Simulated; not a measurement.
## Au(111) / 3 × (3 Pt(111), 3 Au(111)) / Au(111): do interface resistances add?

Wanted: transmission through repeats of Au(111) / 3 × (3 Pt(111), 3 Au(111)) / Au(111).

Main program and level: unnamed code; plane-wave DFT, PBE, PAW files; ballistic transport by layer matching (Landauer), zero bias.

Report form: the programs' logs are mostly left out.

## Step 1: The structure

The cell holds 23 atoms: 14 Au and 9 Pt. Its edges and angles: a = 2.884 Å, b = 2.884 Å, c = 51.836 Å, α = 88.4°, β = 91.6°, γ = 120.0°. It derives from Au and Pt. Regions: lead, 8 atoms (8 Au); films, 15 atoms (9 Pt and 6 Au). The structure is stacked along c, and the current runs across the ab planes.

## Step 2: With 3 films

The film is laid into the lead at the lead's in-plane lattice, and the cell closes on the lead's own image. The mesh across the current, 30×30, is finer than the density's, because channels open and close sharply across the zone. Energies from -1 to 1 eV in steps of 0.036 eV cover the slope of the Fermi function at 300 K, so the program can form a conductance.

input.yaml

```yaml
crystal:
  lattice:
    - [2.8837582304, 0.0, 0.0]
    - [-1.4418791152, 2.4974078859, 0.0]
    - [-1.4418791152, 0.8324692953, 51.8088583073]
  atoms:
    - { symbol: Au, position: [0.0075745693, 0.9924254307, 0.022723708] }
    - { symbol: Au, position: [0.3560570413, 0.6439429587, 0.068171124] }
    - { symbol: Au, position: [0.7045395133, 0.2954604867, 0.11361854] }
    - { symbol: Au, position: [0.0530219853, 0.9469780147, 0.159065956] }
    - { symbol: Pt, position: [0.4006657431, 0.5993342569, 0.2019972293] }
    - { symbol: Pt, position: [0.7474707867, 0.2525292133, 0.24241236] }
    - { symbol: Pt, position: [0.0942758302, 0.9057241698, 0.2828274907] }
    - { symbol: Au, position: [0.441919588, 0.558080412, 0.325758764] }
    - { symbol: Au, position: [0.79040206, 0.20959794, 0.37120618] }
    - { symbol: Au, position: [0.138884532, 0.861115468, 0.416653596] }
    - { symbol: Pt, position: [0.4865282898, 0.5134717102, 0.4595848693] }
    - { symbol: Pt, position: [0.8333333333, 0.1666666667, 0.5] }
    - { symbol: Pt, position: [0.1801383769, 0.8198616231, 0.5404151307] }
    - { symbol: Au, position: [0.5277821347, 0.4722178653, 0.583346404] }
    - { symbol: Au, position: [0.8762646067, 0.1237353933, 0.62879382] }
    - { symbol: Au, position: [0.2247470787, 0.7752529213, 0.674241236] }
    - { symbol: Pt, position: [0.5723908364, 0.4276091636, 0.7171725093] }
    - { symbol: Pt, position: [0.91919588, 0.08080412, 0.75758764] }
    - { symbol: Pt, position: [0.2660009236, 0.7339990764, 0.7980027707] }
    - { symbol: Au, position: [0.6136446813, 0.3863553187, 0.840934044] }
    - { symbol: Au, position: [0.9621271533, 0.0378728467, 0.88638146] }
    - { symbol: Au, position: [0.3106096253, 0.6893903747, 0.931828876] }
    - { symbol: Au, position: [0.6590920973, 0.3409079027, 0.977276292] }
kpoints:
  mp_grid: { grid: [15, 15, 1] }
hamiltonian:
  xc: pbe
scf:
  occupations: { method: fermi_dirac, width: 0.1 }
output:
  transmission: { leads: [[0, 1]], kmesh: [30, 30], e_range: [-1.0, 1.0], de: 0.036 }
  write_potential: true
  write_density: true
  volumetric_format: npy
  elf: true
```

On the command line:

```console
> dft run input.yaml --threads 4 --pin off --max-ram 8192MiB --backend cpu --events-out ev --progress --plain --runs-dir out
```

Wall time 37 min (4 threads of Arm Neoverse N1, shared host); peak memory 4.5 GiB.

This step gave:

```yaml
free_energy: -296796.5818 eV
energy_at_zero_smearing: -296796.2875 eV
fermi_energy: 21.68 eV
cell_area: 7.202 Å²
step_of_the_lead_s_potential: 7.8 meV
ballistic_conductance_of_the_lead: 8.55e14 S/m²
estimated_errors_of_the_lead_s_conductance: 0, 4.1, 0.3 % (band edges, k-mesh, distance from neutral)
lead_conductance_per_cell: 0.7944 G₀
conductance_of_the_junction: 5.64e14 S/m²
junction_conductance_per_cell: 0.5238 G₀
estimated_errors_of_the_junction_s_conductance: 0.4, 0, 6.7, 8, 0.6 % (energy step, band edges, k-mesh, leads' steps, distance from neutral)
area_resistance_that_the_stack_adds_contact_term_taken_off_spin_by_spin: 0.6044 fΩ m²
```

Per spin. Table of transmission, zone mean by energy, zero at the Fermi level:

energy (eV), transmission, zone mean and a bar from the least value:
```
   -1.000      0.432 
   -0.892      0.532 ############
   -0.820      0.515 ##########
   -0.712      0.582 ##################
   -0.676      0.583 ##################
   -0.640      0.563 ###############
   -0.532      0.512 #########
   -0.424      0.523 ###########
   -0.352      0.528 ###########
   -0.244      0.499 ########
   -0.136      0.537 ############
   -0.064      0.519 ##########
    0.008      0.519 ##########
    0.044      0.574 #################
    0.116      0.544 #############
    0.224      0.582 ##################
    0.296      0.603 ####################
    0.332      0.589 ##################
    0.404      0.564 ################
    0.476      0.631 #######################
    0.512      0.612 #####################
    0.620      0.636 ########################
    0.692      0.614 #####################
    0.800      0.630 #######################
    0.872      0.669 ############################
    0.908      0.688 ##############################
    0.980      0.675 #############################
```

Per spin. The open channels, zone mean, lead by energy, zero at the Fermi level:

energy (eV), open channels, zone mean, lead and a bar from the least value:
```
   -1.000      0.657 
   -0.892      0.683 ####
   -0.820      0.710 #######
   -0.712      0.723 #########
   -0.640      0.723 #########
   -0.532      0.737 ###########
   -0.424      0.750 #############
   -0.352      0.777 ################
   -0.244      0.783 #################
   -0.136      0.783 #################
   -0.064      0.783 #################
    0.008      0.797 ###################
    0.044      0.797 ###################
    0.116      0.783 #################
    0.224      0.843 #########################
    0.332      0.837 #########################
    0.404      0.837 #########################
    0.512      0.837 #########################
    0.620      0.837 #########################
    0.692      0.837 #########################
    0.800      0.863 ############################
    0.872      0.877 ##############################
    0.980      0.873 ##############################
```

Transmission over k1 and k2. At 0.0080 eV from the Fermi level.

Values, 12 rows by 16 columns, each cell a mean:
```
0.37 0.71 0.81 0.58 0.58 0.55 0.68 0.74 0.60 0.17 0.00 0.00 0.00 0.00 0.00 0.00
0.65 0.78 0.88 0.98 0.91 0.81 0.89 0.94 0.87 0.78 0.43 0.04 0.00 0.00 0.00 0.00
0.41 0.49 0.97 0.96 0.88 0.75 0.79 0.83 0.99 0.95 0.65 0.35 0.05 0.00 0.00 0.00
0.52 0.48 0.83 0.71 0.84 0.79 0.28 0.43 0.89 0.75 0.76 0.73 0.42 0.23 0.00 0.00
0.55 0.67 0.91 0.76 0.70 0.18 0.40 0.09 0.44 0.25 0.74 0.73 0.89 0.66 0.45 0.01
0.57 0.83 0.93 0.94 0.87 0.51 0.44 0.00 0.02 0.21 0.60 0.85 0.98 0.94 0.85 0.42
0.42 0.39 0.82 0.96 0.87 0.72 0.17 0.09 0.12 0.18 0.05 0.52 0.81 0.92 0.88 0.73
0.26 0.00 0.44 0.59 0.81 0.74 0.74 0.42 0.53 0.11 0.36 0.58 0.86 0.72 0.90 0.50
0.01 0.00 0.00 0.09 0.43 0.71 0.80 0.83 0.91 0.61 0.72 0.83 0.83 0.80 0.90 0.49
0.12 0.00 0.00 0.00 0.04 0.43 0.68 0.97 0.98 0.81 0.74 0.70 0.95 0.98 0.91 0.53
0.16 0.00 0.00 0.00 0.00 0.04 0.37 0.72 0.86 0.91 0.79 0.76 0.80 0.82 0.82 0.85
0.62 0.05 0.22 0.05 0.01 0.15 0.12 0.47 0.62 0.57 0.55 0.41 0.36 0.54 0.66 0.37
```
Columns: k1 (b1) from -0.5 to 0.467; rows upwards: k2 (b2) from -0.5 to 0.467.

Open channels over k1 and k2. At 0.0080 eV from the Fermi level.

Values, 12 rows by 16 columns, each cell a mean:
```
1.00 1.00 1.00 1.00 1.00 1.00 1.00 1.00 1.00 1.00 0.13 0.00 0.00 0.00 0.03 0.61
1.00 1.00 1.00 1.00 1.00 1.00 1.00 1.00 1.00 1.00 0.69 0.08 0.00 0.00 0.00 0.00
1.00 1.00 1.00 1.00 1.00 1.00 1.00 1.00 1.00 1.00 1.00 0.89 0.27 0.00 0.00 0.00
1.00 1.00 1.00 1.00 1.00 1.00 1.00 1.00 1.00 1.00 1.00 1.00 0.96 0.48 0.00 0.00
1.00 1.00 1.00 1.00 1.00 1.00 0.99 0.80 0.89 1.00 1.00 1.00 1.00 1.00 0.76 0.60
1.00 1.00 1.00 1.00 1.00 1.00 0.93 0.00 0.09 0.73 1.00 1.00 1.00 1.00 1.00 1.00
1.00 1.00 1.00 1.00 1.00 1.00 1.00 0.79 0.20 0.52 1.00 1.00 1.00 1.00 1.00 1.00
0.63 0.20 0.68 1.00 1.00 1.00 1.00 1.00 1.00 1.00 1.00 1.00 1.00 1.00 1.00 1.00
0.53 0.00 0.00 0.43 0.95 1.00 1.00 1.00 1.00 1.00 1.00 1.00 1.00 1.00 1.00 1.00
0.53 0.00 0.00 0.00 0.23 0.87 1.00 1.00 1.00 1.00 1.00 1.00 1.00 1.00 1.00 1.00
0.63 0.01 0.00 0.00 0.00 0.05 0.76 1.00 1.00 1.00 1.00 1.00 1.00 1.00 1.00 1.00
1.00 0.65 0.40 0.40 0.40 0.40 0.76 1.00 1.00 1.00 1.00 1.00 1.00 1.00 1.00 1.00
```
Columns: k1 (b1) from -0.5 to 0.467; rows upwards: k2 (b2) from -0.5 to 0.467.

Electrostatic potential energy in the ca plane at fractional y = 0.038, with atoms of Au and Pt within 0.2 Å of it. With pseudopotentials it is smooth inside the atoms' cores, unlike the true potential.

Values in eV, 5 rows by 16 columns, each cell a mean:
```
-14  21  21  23  15  19   2  -2  22  21  17  -2  15   3  21  21
 16  21  15  20  -8   8  21  21  22  18   5 -27  16  22  24  20
 20  21  13  20  -7  10  19  17  22  19  13 -11  16   6  21  21
 -4  22  20  23  17  20  -5 -13  21  22  23  19   6 -30  12  22
-22  21  23  24  23  22 -14 -21  20  23  24  21   5 -30  12  22
```
Columns run along c (16.0 Å, from fractional 0.03 to 0.33 of the cell; values clipped at the 3rd and 97th percentile), rows up along a (2.9 Å).

Valence density in the ca plane at fractional y = 0.038, with atoms of Au and Pt within 0.2 Å of it. It is the smooth field of the valence electrons, not physical close to the nuclei.

Ten even steps from '0' (0 e/Å³) to '9' (13 e/Å³), each cell a mean:
```
63000000000000000024200000000000000011000000
21000000000011000000000000000023100000000000
00000000000122100000000000000134200000000000
00000000000123100000000000000123100000000000
00000000000011000001000000000001000011000000
21000000000000000034300000000000000244200000
74100000000000000168510000000000000366200000
95100000000000000268510000000000000244200000
```
Columns run along c (16.0 Å, from fractional 0.03 to 0.33 of the cell), rows up along a (2.9 Å).

ELF in the ca plane at fractional y = 0.038, with atoms of Au and Pt within 0.2 Å of it. It is the smooth field of the valence electrons, not physical close to the nuclei.

Ten even steps from '0' (0.12) to '9' (0.71), each cell a mean:
```
87411111000122111467631122111244222355321111
64211121111344321234321122222467532222110111
22101232112466521111111122222478732221100111
11001333112466521111111122222477532222211111
22111222111355321234321122212344322356421111
65211111101222211467642122111122223688631111
87411111000011112589752111100011223799732111
97521111000011112589752111100112223688631111
```
Columns run along c (16.0 Å, from fractional 0.03 to 0.33 of the cell), rows up along a (2.9 Å).

The lead's potential steps by 7.8 meV from period to period, small in itself. The program estimates the junction's conductance to 6.7 % from the k-mesh, 0.6 % from the leads' distance from neutral and 8 % from their steps.

By hand: 1/G − 1/G_lead = 1/0.5635 − 1/0.8546 = 0.604 fΩ m² with G in 10¹⁵ S/m².

## Step 3: With 4 films, bilayers 4

The stack now holds 4 films; the k-mesh follows the cell, and the energies span -0.27 to 0.27 eV.

System of this step: Au(111) / 4 × (3 Pt(111), 3 Au(111)) / Au(111). The cell holds 29 atoms: 17 Au and 12 Pt. Its edges and angles: a = 2.884 Å, b = 2.884 Å, c = 65.175 Å, α = 88.7°, β = 91.3°, γ = 120.0°. It derives from Au and Pt. Regions: lead, 8 atoms (8 Au); films, 21 atoms (12 Pt and 9 Au). The structure is stacked along c, and the current runs across the ab planes.

input.yaml

```yaml
crystal:
  lattice:
    - [2.8837582304, 0.0, 0.0]
    - [-1.4418791152, 2.4974078859, 0.0]
    - [-1.4418791152, 0.8324692953, 65.1541798509]
  atoms:
    - { symbol: Au, position: [0.0060230946, 0.9939769054, 0.0180692838] }
    - { symbol: Au, position: [0.3514026172, 0.6485973828, 0.0542078515] }
    - { symbol: Au, position: [0.6967821397, 0.3032178603, 0.0903464191] }
    - { symbol: Au, position: [0.0421616622, 0.9578383378, 0.1264849867] }
    - { symbol: Pt, position: [0.3868742617, 0.6131257383, 0.1606227851] }
    - { symbol: Pt, position: [0.7309199381, 0.2690800619, 0.1927598143] }
    - { symbol: Pt, position: [0.0749656145, 0.9250343855, 0.2248968435] }
    - { symbol: Au, position: [0.419678214, 0.580321786, 0.2590346419] }
[... 17 atom lines left out ...]
    - { symbol: Au, position: [0.6245050044, 0.3754949956, 0.8735150133] }
    - { symbol: Au, position: [0.969884527, 0.030115473, 0.9096535809] }
    - { symbol: Au, position: [0.3152640495, 0.6847359505, 0.9457921485] }
    - { symbol: Au, position: [0.6606435721, 0.3393564279, 0.9819307162] }
kpoints:
  mp_grid: { grid: [15, 15, 1] }
hamiltonian:
  xc: pbe
scf:
  occupations: { method: fermi_dirac, width: 0.1 }
output:
  transmission:
    leads: [[0, 1]]
    kmesh: [30, 30]
    e_range: [-0.27, 0.27]
    de: 0.036
  write_potential: true
  write_density: true
  volumetric_format: npy
```

It took 17 min on 4 threads; peak memory 6.6 GiB.

This step gave:

- free energy: -373813.2689 eV
- energy at zero smearing: -373812.8844 eV
- Fermi energy: 21.73 eV
- step of the lead's potential: 7.7 meV
- estimated errors of the lead's conductance: 0, 4.2, 0.3 % (band edges, k-mesh, distance from neutral)
- lead conductance per cell: 0.7945 G₀
- conductance of the junction: 5.48e14 S/m²
- junction conductance per cell: 0.5095 G₀
- estimated errors of the junction's conductance: 0, 0.1, 7.1, 9.8, 0.8 % (energy step, band edges, k-mesh, leads' steps, distance from neutral)
- area resistance that the stack adds (contact term taken off, spin by spin): 0.6542 fΩ m²

Per spin. Transmission, zone mean against energy, zero at the Fermi level:

```
energy (eV)  transmission, zone mean
     -0.270                    0.503
     -0.234                    0.506
     -0.198                    0.498
     -0.162                    0.515
     -0.126                    0.529
     -0.090                    0.534
     -0.054                    0.501
     -0.018                    0.494
      0.018                    0.485
      0.054                    0.576
      0.090                    0.511
      0.126                    0.521
      0.162                    0.541
      0.198                    0.559
      0.234                    0.578
      0.270                    0.582
```

The conductance of the junction is 5.5e14 S/m², 2.7 % under the 5.6e14 S/m² of the last finished run, within the error estimates, leads' steps apart, of 6.7 and 7.1 %.

(Part 1 of 2 ends here.)

[Logs are printed without paths, hosts, clocks, repeated set-up lines and the standing remarks that a program may print on its own settings, such as how far it seeks lower states.]

[Hosts, paths, dates, database ids (printed as entryN), source tags and the programs' standing remarks are cut or masked in the printed files.]
